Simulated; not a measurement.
**SiC (honeycomb monolayer): G0W0 under other settings**

Aim: change settings of a G0W0 run on SiC (honeycomb monolayer) and see what moves.

Program: an electronic-structure code. Level of theory: G0W0 on PBE, plane waves, PAW. Results are calculated unless marked as measured.

## Step 1: Starting point

The cell holds 2 atoms: 1 Si and 1 C. Cell: a = 3.097 Å, b = 3.097 Å, c = 23.200 Å, α = 90.0°, β = 90.0°, γ = 120.0°. Vacuum lies along c.

The structure was relaxed with PBE. The runs that relaxed it are not among those shown. The default PAW set here is soft_2. Its files were made with PBE. The Coulomb interaction is cut off across the vacuum.

## Step 2: The base run: 9×9×1 mesh, 234 empty bands, screening to 66 eV

G0W0 replaces the xc potential by the self-energy, built once from these orbitals. Only a window of levels is corrected, while the sums run over the empty bands that the input names.

input.yaml reads:

```yaml
crystal:
  lattice:
    - [3.0965798456, 0.0, 0.0]
    - [-1.5482899228, 2.6817168112, 0.0]
    - [0.0, 0.0, 23.2]
  atoms:
    - { symbol: Si, position: [0.3333333333, 0.6666666667, 0.4999996192] }
    - { symbol: C, position: [0.6666666667, 0.3333333333, 0.5000003808] }
  periodic: [true, true, false]
kpoints:
  mp_grid: { grid: [9, 9, 1] }
hamiltonian:
  xc: pbe
scf:
  occupations: { method: fixed }
gw:
  n_empty_bands: 234
  ecut_chi: 66.0
  qp_bands: [v2, c2]
  qp_kpoints: band_edges
  screening: { model: contour_deformation }
```

The run is started by

```bash
$ dft run input.yaml --threads 3 --pin off --max-ram 64512MiB --backend cuda --events-out ev --progress --plain --runs-dir out --devices 1 --max-vram 24GiB  # rebuilt from the run's record
```

Numbers of over 12 decimals in the logs are rounded to 6 here.

Log:

```text
Warning: the atoms were moved onto the symmetric positions of the space group found under crystal.symmetry.tolerance 1.0e-5 (fractional; no operation is sought that the atoms, as they stand in a round, miss by more than twice it, and no atom is moved by as much as it), and the run uses the moved positions. Before a round's move an operation carried an atom to 1.77e-5 Å from where it should land, the largest such dist [...]
GPUs: using 1 of 1 available (devices: 1).
Engine: dft, x86_64-unknown-linux-gnu
Pseudopotentials: kind: paw
Pseudopotential: Si, paw, valence charge 4, recommended cutoff 420 eV (normal), Si.paw
Pseudopotential: C, paw, valence charge 4, recommended cutoff 420 eV (normal), C.paw
Functional definition: PBE
  parameter kappa = 0.804
  parameter beta = 0.066725
  exchange = pbe_x(kappa = kappa, mu = beta*pi^2/3)
  correlation = pbe_c(beta = beta)
device memory: the entry about to start is reckoned to put 1.2 GiB on a device that reports 51.2 GiB free (of which the cap on the GPU budget leaves the run 24.0 GiB)
GPU FFT provider: cuFFT
GPU libraries: cuBLAS 13.8.2, cuFFT 12.4.0, cuSOLVER 12.3.4
Crystal: 2 atoms, lattice volume = 192.656 Å³
Basis set: ecut = 420 eV, 3737 PW (Γ)
Bands: 8, of which v1, the nominal top of the filled ones, is band 4 counted from 1 (3 counted from 0)
Symmetry: 12 space group operations
Space group: P-6m2 (ITA 187), of the structure as read, at distance tolerance 5.8e-5 Å
k-points: 12 of 81 (time reversal used)
Non-local potential: Si, projectors of the file, l = 0: 2, l = 1: 2, l = 2: 2
Non-local potential: C, projectors of the file, l = 0: 2, l = 1: 2, l = 2: 1
PAW form: soft (Blöchl's): semilocal exchange-correlation on the pseudo side does not see the compensation charge
PAW one-centre angular grid: Si, 110 points (default); XC on 64 Gauss nodes
PAW one-centre angular grid: C, 110 points (default); XC on 64 Gauss nodes
Initial density: superposition of atomic densities (neutral atoms: chi_scale 0, normalization atom), corrected by the library's trained network
Initial wavefunctions: pseudopotential atomic-orbital guess
GPU buffer pool allocated for 92160 grid points (all kernels)
GPU transforms: local potential and band sums: pruned to the plane-wave sphere, on 24×24×160
Functional: x = pbe(κ = 0.804, μ = 0.219515), c = pbe(β = 0.066725)
SCF iter   1: F=—  HF=-886.151530 eV  |F-HF|=—  |Δ(HF+E_count)|=         —  Δρ=1.04e-3  dr2=2.38e-3  ethr=1.77e-3  ⟨swp⟩=6.8  Hψ=840  notcnv=0  defer=23
preconditioner: auto → none  [insulator: Δε(μ)=2.550 eV  Ē_g=11.379 eV  n_scr=10 (ndim 8)  ℏωp=7.6 eV  f_vac=0.786  ε∞_Penn≈1.4]
SCF iter   2: F=—  HF=-886.152562 eV  |F-HF|=—  |Δ(HF+E_count)|=   1.03e-3  Δρ=5.06e-4  dr2=3.97e-4  ethr=2.97e-5  ⟨swp⟩=3.7  Hψ=316  notcnv=0  defer=24
[...]
E_local      = -3743.792263  (includes V_loc(G=0)·N_el)
  E_nonlocal   = 52.682545
  E_hartree    = 1795.049581
  E_xc         = -103.406344
  E_vxc        = -106.393738  (∫ρ·V_xc dr)
  E_paw        = -612.032305  (= ΣΔE_a)
  E_vpaw       = -9.123433  (= ΣTr[D̂ρ^β])
  E_aug_tail   = 0.000014  (compensation charges beyond the density's cutoff)
  E_ewald      = 1593.918881
  E_smearing   = -0.000000  (= −TS)
  E_closure    = 0.000000  (closes the sum)
  Σ components = -886.153090   (vs F -886.153090, Δ=0.00e0)
--- Band table (eV; the first three rows and the last of 12) ---
  k-point 0: bands = ["-18.7159", "-8.7909", "-6.3635", "-6.3635", "-1.9669 (-1.9669°)", "-0.3148 (-0.3262°)", "0.2563", "0.8132"]
  k-point 1: bands = ["-18.5134", "-8.5786", "-7.2127", "-6.5957", "-1.6480 (-1.6480°)", "-0.0850 (-0.0947°)", "0.5274", "1.0418"]
  k-point 2: bands = ["-17.9189", "-9.0392", "-7.9555", "-7.1016", "-1.0159", "0.4363 (0.4341°)", "0.6949", "1.4572"]
  k-point 11: bands = ["-15.1766", "-12.2979", "-10.6828", "-5.0304", "-2.4717", "1.8837", "2.1921", "3.7740"]
  ° read free of the cell's end (the report's vacuum.weakly_bound_levels)
--- G₀W₀: contour deformation, 6 samples at zero and on the imaginary axis and 3 off it, 81 q-points, 234 empty bands' worth ---
  eigenvalues of the whole cell's RPA ε∞ on this k-mesh (on a slab, of 1 + 4πα/V) = 1.1081, 2.1120, 2.1120; static W/v taken at q = 0 is 0.674521
  gw.qp_kpoints: band_edges: 9 of 12 stored k-points solved, in 1 pass; an edge of the gap read off the rows below is read off those points alone
    valence top: of the k-points left out ik 7 came nearest to being solved in a further pass, in band 4 (counted from 1, as in the quasiparticle table): it holds the edge there only if its correction is more favourable than any solved in that band by at least 1.264 eV; those differ by 0.230 eV
    conduction bottom: of the k-points left out ik 7 came nearest to being solved in a further pass, in band 5 (counted from 1, as in the quasiparticle table): it holds the edge there only if its correction is more favourable than any solved in that band by at least 0.799 eV; those differ by 0.427 eV
    ik  band        ε_KS         Σx   Σc(E_QP)       V_xc       Z   E_QP_lin       E_QP  E_QP is
     0     3     -6.3635   -19.2948     2.5508   -16.1318  0.7420    -6.9855    -6.9757  root
     0     4     -6.3635   -19.2948     2.5508   -16.1318  0.7420    -6.9855    -6.9757  root
     0     5     -1.9669    -3.5499    -2.7322    -6.8563  0.8038    -1.3845    -1.3927  root
     0     6     -0.3148    -0.7499    -1.2290    -2.1765  0.8875    -0.1167    -0.1174  root
     1     3     -7.2127   -19.3185     2.7682   -15.8821  0.7289    -7.8951    -7.8809  root
     1     4     -6.5957   -19.2686     2.6054   -16.0267  0.7395    -7.2433    -7.2322  root
     1     5     -1.6480    -3.3574    -2.7065    -6.6305  0.8032    -1.0730    -1.0813  root
     1     6     -0.0850    -0.8799    -1.3099    -2.4174  0.8808     0.1436     0.1427  root
[...]
11     3    -10.6828   -18.5859     3.9089   -13.8838  0.6602   -11.5094   -11.4760  root
    11     4     -5.0304   -15.3490     1.3765   -13.3595  0.7401    -5.6528    -5.6434  root
    11     5     -2.4717    -6.6302    -3.3652   -10.7401  0.7554    -1.7118    -1.7272  root
    11     6      1.8837    -3.1345    -3.6478    -7.4327  0.8164     2.5324     2.5340  root
[key lines of the parts left out:]
SCF converged after 6 iterations
Free energy (F): -886.153090 eV
Fermi energy:    -5.030383 eV
```

The job ended after 9.9 s (1 × NVIDIA H100 80GB HBM3 (shared by 3 runs) with 3 threads of AMD EPYC 7R13 (Zen 3), shared host; peak memory 1.4 GiB; 16 s of CPU time).

In the SCF lines HF is the Harris–Foulkes energy and dr2 the Hartree energy of the density residual, in eV; the loop may stop once dr2 is under the threshold and the program's other checks hold. Hψ counts applications of the Hamiltonian.

This step gave:

```yaml
bands_summed: 238
plane_waves_in_the_screening_matrix: 223
q_points_in_the_mesh: 81
g0w0_gap_on_the_mesh: 3.916 eV
k_of_the_valence_top: 0.3333, 0.3333, 0
k_of_the_conduction_bottom: 0.3333, 0.3333, 0
starting_gap_on_the_mesh: 2.559 eV
z_at_the_valence_top: 0.7401
z_at_the_conduction_bottom: 0.7554
least_direct_g0w0_gap_on_the_computed_points: 3.916 eV
```

The gap on the mesh goes from 2.56 eV to 3.92 eV, a correction of +1.36 eV. Between the two edge states, bare exchange in place of the xc potential would open the gap by 6.10 eV, and correlation takes back 4.74 eV.

## Step 3: Variant: frequency model

Changes to input.yaml since step 2:

```diff
@@ -20,2 +20,2 @@
   qp_kpoints: band_edges
-  screening: { model: contour_deformation }
+  screening: { model: godby_needs }
```

Log:

```text
[...]
GPUs: using 1 of 1 available (devices: 1).
[...]
GPU FFT provider: cuFFT
GPU libraries: cuBLAS 13.8.2, cuFFT 12.4.0, cuSOLVER 12.3.4
Crystal: 2 atoms, lattice volume = 192.656 Å³
Basis set: ecut = 420 eV, 3737 PW (Γ)
Bands: 8, of which v1, the nominal top of the filled ones, is band 4 counted from 1 (3 counted from 0)
Symmetry: 12 space group operations
[...]
k-points: 12 of 81 (time reversal used)
[...]
GPU buffer pool allocated for 92160 grid points (all kernels)
[...]
SCF iter   1: F=—  HF=-886.151530 eV  |F-HF|=—  |Δ(HF+E_count)|=         —  Δρ=1.04e-3  dr2=2.38e-3  ethr=1.77e-3  ⟨swp⟩=6.8  Hψ=840  notcnv=0  defer=23
[...]
SCF iter   6: F=-886.153090 eV  HF=-886.153090 eV  |F-HF|=1.27e-8  |Δ(HF+E_count)|=   8.57e-8  Δρ=1.45e-6  dr2=2.46e-9  ethr=1.25e-9  ⟨swp⟩=12.8  Hψ=791  notcnv=0
SCF 1 converged in 6 iterations: F = -886.153090 eV  dr2 = 2.46e-9
[...]
NSCF: frozen V_eff on 12 k-points
[...]
G₀W₀ screening: q 1/12
[... further progress lines ...]
[...]
SCF converged after 6 iterations
Free energy (F): -886.153090 eV
[...]
Internal energy: -886.153090 eV  (E = F + TS)
E sigma→0 (E₀):  -886.153090 eV
Fermi energy:    -5.030383 eV
[...]
--- Band table (eV; the first three rows and the last of 12) ---
[...]
° read free of the cell's end (the report's vacuum.weakly_bound_levels)
--- G₀W₀: ω_p = 24.8599 eV, 81 q-points, 234 empty bands' worth ---
[...]
GN-PPA: 1529190/4440697 pairs with Re ω̃² < 0 across q-mesh
[...]
0     3     -6.3635   -19.2948     2.5655   -16.1318  0.7675    -6.9651    -6.9610  root
     0     4     -6.3635   -19.2948     2.5655   -16.1318  0.7675    -6.9651    -6.9610  root
     0     5     -1.9669    -3.5499    -2.7358    -6.8563  0.8343    -1.3930    -1.3963  root
     0     6     -0.3148    -0.7499    -1.2301    -2.1765  0.9118    -0.1182    -0.1184  root
     1     3     -7.2127   -19.3185     2.7558   -15.8821  0.7612    -7.8996    -7.8933  root
     1     4     -6.5957   -19.2686     2.6143   -16.0267  0.7663    -7.2280    -7.2234  root
     1     5     -1.6480    -3.3574    -2.7045    -6.6305  0.8355    -1.0761    -1.0794  root
     1     6     -0.0850    -0.8799    -1.3073    -2.4174  0.9069     0.1456     0.1452  root
[...]
11     3    -10.6828   -18.5859     3.6987   -13.8838  0.7245   -11.6866   -11.6862  root
    11     4     -5.0304   -15.3490     1.3551   -13.3595  0.7697    -5.6686    -5.6648  root
    11     5     -2.4717    -6.6302    -3.3514   -10.7401  0.7893    -1.7074    -1.7133  root
    11     6      1.8837    -3.1345    -3.6403    -7.4327  0.8098     2.5471     2.5416  root
```

Elapsed: 16 s, on 1 × NVIDIA H100 80GB HBM3 (shared by 3 runs) with 3 threads; peak memory 1.6 GiB.

The G0W0 gap on the mesh is 3.951 eV.

Against the base:

```tsv
setting	base	variant
frequency model	contour deformation	plasmon pole
```

```tsv
quantity	variant	base
starting gap on the mesh	2.559	2.559
G0W0 gap on the mesh	3.951	3.916
least direct G0W0 gap on the computed points	3.951	3.916
Z at the valence top	0.770	0.740
Z at the conduction bottom	0.789	0.755
```

## Step 4: Summary of results

* base: 3.92 eV, 9.9 s
* frequency model: 3.95 eV, 16 s

**Reading.** Frequency model: the gap moves by +0.04 eV. All runs here use a coarse mesh and modest cutoffs; they test settings and are not final values. The mesh in the plane is coarse for a sheet; gap and any exciton binding can still move on denser ones.

[Paths, hosts, dates, memory and timing lines, banners, echoed tables and standing remarks are left out of the program output.]

[Logs are printed without paths, hosts, clocks, repeated set-up lines and the standing remarks that a program may print on its own settings, such as how far it seeks lower states.]

[Runs of the session that timed out or met a known fault of the program may be left out.]

[Cells called generated may have been cut or substituted from an entry of the Crystallography Open Database or the Materials Project.]

[Hosts, paths, dates, database ids (printed as entryN), source tags and the programs' standing remarks are cut or masked in the printed files.]
